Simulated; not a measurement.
# Scatterers in a linear Os chain

Aim: how strongly do single defects scatter electrons in this chain?

Program: an electronic-structure code. Level of theory: DFT PBE, plane waves, PAW; relaxation of a chain's period, in the first sound run; inputs show where later runs differ. Results are calculated unless marked as measured.

## 1. The structure

The cell holds 1 atom: 1 Os. Cell: a = 7.500 Å, b = 7.500 Å, c = 2.678 Å, α = 90.0°, β = 90.0°, γ = 90.0°. Vacuum lies along a and b. The structure's axis is c.

## 2. Relaxation of atoms and period

Band widths follow the bond lengths, so the chain is relaxed first. The atoms and the third cell vector are free; the box across stays fixed as vacuum. Moments are seeded so that a magnetic state can form if it lies lower. A Fermi-Dirac smearing is set since the result may be a metal. The pressure printed is a third of the stress's trace over the whole box, vacuum included; only the stress along the axis is relaxed.

input.yaml

```yaml
crystal:
  lattice:
    - [7.5, 0.0, 0.0]
    - [0.0, 7.5, 0.0]
    - [0.0, 0.0, 2.6784]
  atoms:
    - { symbol: Os, position: [0.5, 0.5, 0.0], spin: 1.5 }
magnetization:
  spin_polarized: true
kpoints:
  mp_grid: { grid: [1, 1, 30] }
scf:
  occupations: { method: fermi_dirac, width: 0.05 }
hamiltonian:
  xc: pbe
relax:
  cell: { fix: [a, b, alpha, beta, gamma] }
  max_steps: 60
```

Command:

```console
$ dft run input.yaml --threads 4 --pin off --max-ram 8192MiB --backend cpu --events-out ev --progress --plain --runs-dir out
```

Numbers of over 12 decimals in the logs are rounded to 6 here.

The log of the run:

```text
Engine: dft, aarch64-unknown-linux-gnu
Pseudopotentials: kind: paw
Pseudopotential: Os, paw, valence charge 16, recommended cutoff 420 eV (normal), Os.paw
Functional definition: PBE
  parameter kappa = 0.804
  parameter beta = 0.066725
  exchange = pbe_x(kappa = kappa, mu = beta*pi^2/3)
  correlation = pbe_c(beta = beta)
Crystal: 1 atoms, lattice volume = 150.660 Å³
Basis set: ecut = 420 eV, 3009 PW (Γ), exchange–correlation on 108×108×36 points (8 copies of the dense FFT grid, shifted against one another)
Bands: 13, of which v1, the nominal top of the filled ones, is band 8 counted from 1 (7 counted from 0)
Symmetry: 16 space group operations
Space group: P4/mmm (ITA 123), of the structure as read, at distance tolerance 5.3e-5 Å
Magnetic group: BNS 123.339 (UNI 999), of the structure as read, at distance tolerance 5.3e-5 Å
k-points: 16 of 30
Non-local potential: Os, projectors of the file, l = 0: 3, l = 1: 2, l = 2: 2, l = 3: 1
PAW form: soft (Blöchl's): semilocal exchange-correlation on the pseudo side does not see the compensation charge
PAW one-centre angular grid: Os, 590 points (default); XC on 64 Gauss nodes
Initial density: superposition of atomic densities (neutral atoms: chi_scale 0, normalization atom)
Starting moments: Σ|m| = 1.5 μB on 1 of 1 site
Initial wavefunctions: pseudopotential atomic-orbital guess
Functional: x = pbe(κ = 0.804, μ = 0.219515), c = pbe(β = 0.066725)
iter 1 solved again at ethr=9.52e-4 eV; its pass at ethr=3.10e-3 eV (dr2=1.52e-1 eV) is discarded
SCF iter   1: F=—  HF=-11378.372527 eV  |F-HF|=—  |Δ(HF+E_count)|=         —  Δρ=1.26e-2 (↑1.26e-2 ↓1.26e-2)  dr2=1.55e-1  dr2_m=1.95e-1  M=1.804 μB ∫|m|=1.805 μB  β_m=0.30  ethr=9.52e-4  ⟨swp⟩=1.0  Hψ=2948  notcnv=0
Mixer restart at iter 1: flushing history
preconditioner: auto → LDOS  [metal: Δε(μ)=0.020 eV  Ē_g=5.087 eV  σ=0.050 eV  W_gap=0.10  n_scr=20 (ndim 8)  ℏωp=8.6 eV  f_vac=0.656  D(μ)=3.67/eV (n_scr^D=20)]
spin=Collinear: LDOS preconditioning applied to the charge; magnetization (m = ρ↑ − ρ↓) channel mixes plain (no charge-response kernel on spin).
SCF iter   2: F=—  HF=-11378.656697 eV  |F-HF|=—  |Δ(HF+E_count)|=         —  Δρ=1.73e-2 (↑1.28e-2 ↓1.73e-2)  dr2=9.83e-2  dr2_m=2.98e-1  M=2.476 μB ∫|m|=2.478 μB  β_m=1.00  ethr=9.52e-4  ⟨swp⟩=2.1  Hψ=532  notcnv=0
Mixer restart at iter 2: flushing history
SCF iter   3: F=—  HF=-11378.719938 eV  |F-HF|=—  |Δ(HF+E_count)|=   6.32e-2  Δρ=2.18e-3 (↑2.05e-3 ↓2.18e-3)  dr2=1.80e-2  dr2_m=2.17e-3  M=2.495 μB ∫|m|=2.499 μB  β_m=0.30  ethr=3.13e-4  ⟨swp⟩=3.1  Hψ=1038  notcnv=0
SCF iter   4: F=—  HF=-11378.724158 eV  |F-HF|=—  |Δ(HF+E_count)|=   4.22e-3  Δρ=1.74e-3 (↑1.31e-3 ↓1.74e-3)  dr2=8.83e-3  dr2_m=1.32e-3  M=2.525 μB ∫|m|=2.529 μB  β_m=0.55  ethr=1.13e-4  ⟨swp⟩=2.0  Hψ=593  notcnv=0
SCF iter   5: F=—  HF=-11378.732137 eV  |F-HF|=—  |Δ(HF+E_count)|=   7.98e-3  Δρ=1.40e-3 (↑7.99e-4 ↓1.40e-3)  dr2=1.94e-3  dr2_m=1.08e-3  M=2.591 μB ∫|m|=2.594 μB  β_m=0.74  ethr=5.52e-5  ⟨swp⟩=2.2  Hψ=697  notcnv=0  defer=2
SCF iter   6: F=—  HF=-11378.735812 eV  |F-HF|=—  |Δ(HF+E_count)|=   3.67e-3  Δρ=8.50e-4 (↑2.37e-4 ↓8.50e-4)  dr2=2.96e-4  dr2_m=3.33e-4  M=2.639 μB ∫|m|=2.643 μB  β_m=0.89  ethr=1.21e-5  ⟨swp⟩=2.0  Hψ=800  notcnv=0  defer=3
SCF iter   7: F=—  HF=-11378.736778 eV  |F-HF|=—  |Δ(HF+E_count)|=   9.66e-4  Δρ=4.87e-4 (↑8.41e-5 ↓4.87e-4)  dr2=1.20e-4  dr2_m=9.66e-5  M=2.644 μB ∫|m|=2.648 μB  β_m=0.94  ethr=1.85e-6  ⟨swp⟩=2.0  Hψ=813  notcnv=0  defer=3
SCF iter   8: F=—  HF=-11378.737088 eV  |F-HF|=—  |Δ(HF+E_count)|=   3.10e-4  Δρ=1.22e-4 (↑1.22e-4 ↓1.21e-4)  dr2=3.58e-5  dr2_m=1.07e-5  M=2.641 μB ∫|m|=2.645 μB  β_m=0.95  ethr=7.51e-7  ⟨swp⟩=2.0  Hψ=752  notcnv=0  defer=3
SCF iter   9: F=—  HF=-11378.737081 eV  |F-HF|=—  |Δ(HF+E_count)|=   6.82e-6  Δρ=5.22e-5 (↑3.02e-5 ↓5.22e-5)  dr2=3.26e-6  dr2_m=1.49e-6  M=2.640 μB ∫|m|=2.644 μB  β_m=0.97  ethr=2.24e-7  ⟨swp⟩=2.0  Hψ=695  notcnv=0  defer=3
SCF iter  10: F=—  HF=-11378.737080 eV  |F-HF|=—  |Δ(HF+E_count)|=   4.04e-7  Δρ=4.33e-5 (↑1.20e-5 ↓4.33e-5)  dr2=8.16e-7  dr2_m=7.61e-7  M=2.640 μB ∫|m|=2.644 μB  β_m=0.99  ethr=2.04e-8  ⟨swp⟩=2.1  Hψ=682  notcnv=0  defer=3
SCF iter  11: F=—  HF=-11378.737082 eV  |F-HF|=—  |Δ(HF+E_count)|=   1.38e-6  Δρ=1.13e-5 (↑2.28e-6 ↓1.13e-5)  dr2=5.40e-8  dr2_m=4.32e-8  M=2.640 μB ∫|m|=2.644 μB  β_m=0.87  ethr=5.10e-9  ⟨swp⟩=2.0  Hψ=700  notcnv=0  defer=3
SCF iter  12: F=—  HF=-11378.737082 eV  |F-HF|=—  |Δ(HF+E_count)|=   1.52e-8  Δρ=7.25e-6 (↑8.15e-7 ↓7.25e-6)  dr2=2.12e-8  dr2_m=1.83e-8  M=2.640 μB ∫|m|=2.644 μB  β_m=0.93  ethr=3.38e-10  ⟨swp⟩=2.0  Hψ=1376  notcnv=0
SCF iter  13: F=-11378.737082 eV  HF=-11378.737082 eV  |F-HF|=8.80e-10  |Δ(HF+E_count)|=   5.60e-8  Δρ=1.37e-6 (↑7.73e-8 ↓1.37e-6)  dr2=7.79e-10  dr2_m=6.34e-10  M=2.640 μB ∫|m|=2.644 μB  ethr=1.32e-10  ⟨swp⟩=3.8  Hψ=1092  notcnv=0
SCF 1 converged in 13 iterations: F = -11378.737082 eV  dr2 = 7.79e-10
  greatest PAW one-centre occupation: 1.000 electrons in one spin orbital (limit 2), on the Os atom at site 0 (counted from 0), in its partial waves of l = 0
relax step   1: F+E_penalty+E_count = -11378.73708192 eV  Δ(F+E_penalty+E_count) = +0.000e0 eV  max|allowed force component| = 0.000e0 eV/Å  Δτ_max = 0.0000 Å  P = -2.752 GPa  Ω = 150.660 Å³  fix = [a, b, alpha, beta, gamma]  reactions: a -0.156, b -0.156 GPa  (13 SCF iters, dr2 threshold 1.00e-7 eV, accepted)
Crystal: 1 atoms, lattice volume = 143.315 Å³
Basis set: ecut = 420 eV, 2817 PW (Γ), exchange–correlation on 108×108×36 points (8 copies of the dense FFT grid, shifted against one another)
Initial density: handed on by an earlier stage of this run
Starting moments: Σ|m| = 1.5 μB on 1 of 1 site; this step starts from the density that it was given
Initial wavefunctions: those handed on with the density
iter 1 solved again at ethr=3.37e-5 eV; its pass at ethr=3.10e-3 eV (dr2=5.39e-3 eV) is discarded
SCF iter   1: F=—  HF=-11379.103120 eV  |F-HF|=—  |Δ(HF+E_count)|=         —  Δρ=4.92e-3 (↑4.92e-3 ↓3.79e-3)  dr2=5.44e-3  dr2_m=2.20e-2  M=2.328 μB ∫|m|=2.332 μB  β_m=0.30  ethr=3.37e-5  ⟨swp⟩=1.2  Hψ=3027  notcnv=0
preconditioner: auto → LDOS  [metal: Δε(μ)=0.011 eV  Ē_g=5.666 eV  σ=0.050 eV  W_gap=0.05  n_scr=20 (ndim 8)  ℏωp=8.8 eV  f_vac=0.670  D(μ)=2.27/eV (n_scr^D=12)]
spin=Collinear: LDOS preconditioning applied to the charge; magnetization (m = ρ↑ − ρ↓) channel mixes plain (no charge-response kernel on spin).
[...]
relax step   4: F+E_penalty+E_count = -11379.57638001 eV  Δ(F+E_penalty+E_count) = -1.764e-1 eV  max|allowed force component| = 0.000e0 eV/Å  Δτ_max = 0.0000 Å  P = -0.511 GPa  Ω = 128.626 Å³  energy of the carried Pulay correction = +7.494e-4 eV  fix = [a, b, alpha, beta, gamma]  reactions: a -0.150, b -0.150 GPa  (9 SCF iters, dr2 threshold 1.00e-7 eV, accepted)
[...]
relax step   5: F+E_penalty+E_count = -11379.59964557 eV  Δ(F+E_penalty+E_count) = -2.327e-2 eV  max|allowed force component| = 0.000e0 eV/Å  Δτ_max = 0.0000 Å  P = -0.353 GPa  Ω = 126.726 Å³  energy of the carried Pulay correction = +8.208e-4 eV  fix = [a, b, alpha, beta, gamma]  reactions: a -0.145, b -0.145 GPa  (16 SCF iters, dr2 threshold 1.00e-7 eV, accepted)
[...]
relax step   6: F+E_penalty+E_count = -11379.56734269 eV  Δ(F+E_penalty+E_count) = +3.230e-2 eV  max|allowed force component| = 0.000e0 eV/Å  Δτ_max = 0.0000 Å  P = +1.334 GPa  Ω = 123.556 Å³  energy of the carried Pulay correction = +9.425e-4 eV  fix = [a, b, alpha, beta, gamma]  (9 SCF iters, dr2 threshold 1.00e-7 eV, rejected (line search))
[...]
relax step   7: F+E_penalty+E_count = -11379.60096735 eV  Δ(F+E_penalty+E_count) = -1.322e-3 eV  max|allowed force component| = 0.000e0 eV/Å  Δτ_max = 0.0000 Å  P = -0.127 GPa  Ω = 126.244 Å³  energy of the carried Pulay correction = +8.391e-4 eV  fix = [a, b, alpha, beta, gamma]  reactions: a -0.145, b -0.145 GPa  (12 SCF iters, accepted)
[...]
relax step   8: F+E_penalty+E_count = -11379.60098779 eV  Δ(F+E_penalty+E_count) = -2.044e-5 eV  max|allowed force component| = 0.000e0 eV/Å  Δτ_max = 0.0000 Å  P = -0.096 GPa  Ω = 126.179 Å³  energy of the carried Pulay correction = +8.415e-4 eV  fix = [a, b, alpha, beta, gamma]  reactions: a -0.145, b -0.145 GPa  (7 SCF iters, dr2 threshold 2.08e-8 eV, accepted)
Basis set: ecut = 420 eV, 2463 PW (Γ), exchange–correlation on 108×108×30 points (8 copies of the dense FFT grid, shifted against one another)
Initial wavefunctions: pseudopotential atomic-orbital guess (no wavefunctions were taken with the density)
iter 1 solved again at ethr=8.25e-8 eV; its pass at ethr=3.10e-3 eV (dr2=1.32e-5 eV) is discarded
SCF iter   1: F=—  HF=-11379.599816 eV  |F-HF|=—  |Δ(HF+E_count)|=         —  Δρ=9.45e-5 (↑9.45e-5 ↓9.45e-5)  dr2=7.45e-6  dr2_m=1.87e-12  M=0.000 μB ∫|m|=0.000 μB  β_m=0.65  ethr=8.25e-8  ⟨swp⟩=3.8  Hψ=3688  notcnv=0
preconditioner: auto → Resta (q_TF=auto, 1.934 Å⁻¹)  ε∞=2.9  [insulator: Δε(μ)=0.148 eV  Ē_g=6.764 eV  σ=0.050 eV  W_gap=0.63  n_scr=20 (ndim 8)  ℏωp=9.3 eV  f_vac=0.674  D(μ)=2.40/eV (n_scr^D=12)  ε∞_Penn≈2.9  vacuum switching on, ρ_ref=3.3e-3 e/Å³]
spin=Collinear: Resta preconditioning applied to the charge; magnetization (m = ρ↑ − ρ↓) channel mixes plain (no charge-response kernel on spin).
SCF iter   2: F=—  HF=-11379.599820 eV  |F-HF|=—  |Δ(HF+E_count)|=   4.04e-6  Δρ=3.44e-5 (↑3.44e-5 ↓3.43e-5)  dr2=1.04e-6  dr2_m=1.81e-12  M=0.000 μB ∫|m|=0.000 μB  β_m=0.54  ethr=4.66e-8  ⟨swp⟩=2.7  Hψ=682  notcnv=0
SCF iter   3: F=—  HF=-11379.599822 eV  |F-HF|=—  |Δ(HF+E_count)|=   1.92e-6  Δρ=1.60e-5 (↑1.60e-5 ↓1.60e-5)  dr2=2.42e-7  dr2_m=1.43e-12  M=0.000 μB ∫|m|=0.000 μB  β_m=0.77  ethr=6.52e-9  ⟨swp⟩=2.3  Hψ=526  notcnv=0
SCF iter   4: F=—  HF=-11379.599823 eV  |F-HF|=—  |Δ(HF+E_count)|=   1.06e-6  Δρ=1.81e-6 (↑1.81e-6 ↓1.77e-6)  dr2=2.52e-8  dr2_m=6.08e-13  M=0.000 μB ∫|m|=0.000 μB  β_m=0.89  ethr=1.51e-9  ⟨swp⟩=2.0  Hψ=546  notcnv=0
SCF iter   5: F=—  HF=-11379.599823 eV  |F-HF|=—  |Δ(HF+E_count)|=   7.10e-8  Δρ=2.00e-7 (↑2.00e-7 ↓1.98e-7)  dr2=1.98e-10  dr2_m=1.36e-13  M=0.000 μB ∫|m|=0.000 μB  β_m=0.94  ethr=1.58e-10  ⟨swp⟩=2.9  Hψ=702  notcnv=0
SCF iter   6: F=—  HF=-11379.599823 eV  |F-HF|=—  |Δ(HF+E_count)|=   9.46e-9  Δρ=9.34e-8 (↑8.06e-8 ↓9.34e-8)  dr2=3.99e-11  dr2_m=8.95e-14  M=0.000 μB ∫|m|=0.000 μB  β_m=0.97  ethr=1.24e-12  ⟨swp⟩=2.1  Hψ=556  notcnv=0
SCF iter   7: F=—  HF=-11379.599823 eV  |F-HF|=—  |Δ(HF+E_count)|=  1.40e-10  Δρ=1.43e-8 (↑8.27e-9 ↓1.43e-8)  dr2=6.03e-13  dr2_m=3.48e-14  M=0.000 μB ∫|m|=0.000 μB  β_m=0.99  ethr=1.00e-12  ⟨swp⟩=2.3  Hψ=530  notcnv=0
SCF iter   8: F=-11379.599823 eV  HF=-11379.599823 eV  |F-HF|=5.46e-12  |Δ(HF+E_count)|=    0.00e0  Δρ=2.96e-9 (↑2.96e-9 ↓1.44e-9)  dr2=7.27e-15  dr2_m=2.99e-15  M=0.000 μB ∫|m|=0.000 μB  ethr=1.00e-12  ⟨swp⟩=3.6  Hψ=1405  notcnv=0
the starting moments were not kept: the SCF closed with an absolute magnetisation of 4.5e-7 μB, where they sum to 1.5 μB in size (1 site). That is at most 0.1 of that sum. Measured as dr2_m measures the in/out step, that magnetisation stands 6.5e-14 eV from none, at or under the dr2_threshold of 1.0e-11 eV: it is no larger than a step whose dr2_m would equal this threshold.
SCF 9 converged in 8 iterations: F = -11379.599823 eV  dr2 = 7.27e-15
relax step   9: F+E_penalty+E_count = -11379.59982341 eV  Δ(F+E_penalty+E_count) = +1.164e-3 eV  max|allowed force component| = 0.000e0 eV/Å  Δτ_max = 0.0000 Å  P = -0.096 GPa  Ω = 126.179 Å³  fix = [a, b, alpha, beta, gamma]  reactions: a -0.144, b -0.144 GPa  stress off target by 1.25e-3 GPa on what of the cell is left free  SCF on the basis re-selected at this cell (its energy is not comparable with the rows above)  (8 SCF iters)
basis re-selected at this cell: Δ(F+E_penalty+E_count) = +1.164e-3 eV, ΔP = -0.001 GPa vs the last step (what re-selecting the basis moved, of the pressure what is left beyond the Pulay correction that the steps carried, after the strain that the cell walked since its last selection, with what the two solves' SCF thresholds leave and, on support functions, any second-order correction that the steps lacked; it is no measure of the basis error at this ecutwfc). The dense FFT grid was sized anew with the basis: this SCF ran on 54×54×15 points, the steps before it on 54×54×18, so part of this shift can come from that change (see relax.cell in the input reference). [rest of the remark cut]
SCF converged after 8 iterations
Magnetization: 0.0000 μB (8.0000 up, 8.0000 down)
Absolute magnetization: 0.0000 μB (∫|ρ↑−ρ↓|, with the PAW one-centre terms)
Spin contamination: 0.0000 ħ² per cell (⟨S²⟩ above its minimum at these occupations)
Per-site moments (μB) at R_I (Å): [(2.8920849313660547e-7, 0.925311)]
Free energy (F): -11379.599823 eV
Harris-Foulkes:  -11379.599823 eV  (|F-HF|=5.46e-12)
Internal energy: -11379.579400 eV  (E = F + TS)
E sigma→0 (E₀):  -11379.589612 eV
Entropy (-TS):   -0.020424 eV (-20.424 meV/atom)
Fermi energy:    -1.917093 eV
--- Per-component energies (eV) ---
  E_band       = -489.645845
  E_kinetic    = 561.054697
  E_local      = -4048.185797  (includes V_loc(G=0)·N_el)
  E_nonlocal   = 0.079251
  E_hartree    = 1742.766519
  E_xc         = -262.296664
  E_vxc        = -277.835237  (∫ρ·V_xc dr)
  E_paw        = -9012.357903  (= ΣΔE_a)
  E_vpaw       = -210.291730  (= ΣTr[D̂ρ^β])
  E_aug_tail   = -0.000070  (compensation charges beyond the density's cutoff)
  E_ewald      = -360.639432
  E_smearing   = -0.020424  (= −TS)
  E_closure    = -0.000000  (closes the sum)
  Σ components = -11379.599823   (vs F -11379.599823, Δ=0.00e0)
--- Forces (eV/Å), atoms counted from 1 ---
  atom   1  Os     0.00000000     0.00000000     0.00000000
  max |Σ_I F_I| component: 7.57e-29 eV/Å
--- Stress (GPa, compression-positive) ---
       -0.143900       0.000000       0.000000
        0.000000      -0.143900       0.000000
        0.000000       0.000000      -0.001249
  P = ⅓ Tr σ = -0.0963 GPa (-0.963 kbar)
--- Relaxed structure (8 steps of the walk, 7 accepted, 1 SCFs on fresh bases) ---
  F+E_penalty+E_count = -11379.59982341 eV   max|allowed force component| = 0.000e0 eV/Å   (the final SCF, on the basis selected at the relaxed cell)
  cell:  # Å, volume = 126.1787 Å³
    - [7.5, 0.0, 0.0]
    - [0.0, 7.5, 0.0]
    - [0.0, 0.0, 2.243177]
  atoms:
    - { symbol: Os, position: [0.5, 0.5, 0.0] }
```

The job ended after 13 s (4 threads of Arm Neoverse V1, shared host; peak memory 0.42 GiB).

The steps of the relaxation:

```csv
step,energy less that of the first step (eV),largest force component (eV/Å),pressure (GPa),volume (Å³)
1,0.0000,0.0000,-2.75,150.66
2,-0.3618,0.0000,-2.48,143.32
3,-0.6629,0.0000,-2.10,135.97
4,-0.8393,0.0000,-0.51,128.63
5,-0.8626,0.0000,-0.35,126.73
6,-0.8303,0.0000,1.33,123.56
7,-0.8639,0.0000,-0.13,126.24
8,-0.8639,0.0000,-0.10,126.18
9*,-0.8627,0.0000,-0.10,126.18
```

Relaxation steps marked * repeat the geometry before them on a plane-wave basis chosen anew for their cell, so energy and pressure can jump there. Relaxation step 6 was tried and not accepted.

```csv
cell as run,before,after,change
c (Å),2.678,2.243,-16.2 %
```

The relaxed structure:

```xyz
1
Lattice="7.5000 0.0000 0.0000 0.0000 7.5000 0.0000 0.0000 0.0000 2.2432" Properties=species:S:1:pos:R:3
Os    3.7500    3.7500    0.0000
```

Numbers from this step:

```yaml
energy_at_zero_smearing: -11379.5896 eV
cell_length_along_the_wire: 2.243 Å
```

The cell's length comes to 2.243 Å with no moment. That is -16 % against the start, more than a small adjustment.

The cell shrank by 16.2 % in its periodic edges.

[end of part 1 of 6]

[Logs are printed without paths, hosts, clocks, repeated set-up lines and the standing remarks that a program may print on its own settings, such as how far it seeks lower states.]

[Hosts, paths, dates, database ids (printed as entryN), source tags and the programs' standing remarks are cut or masked in the printed files.]
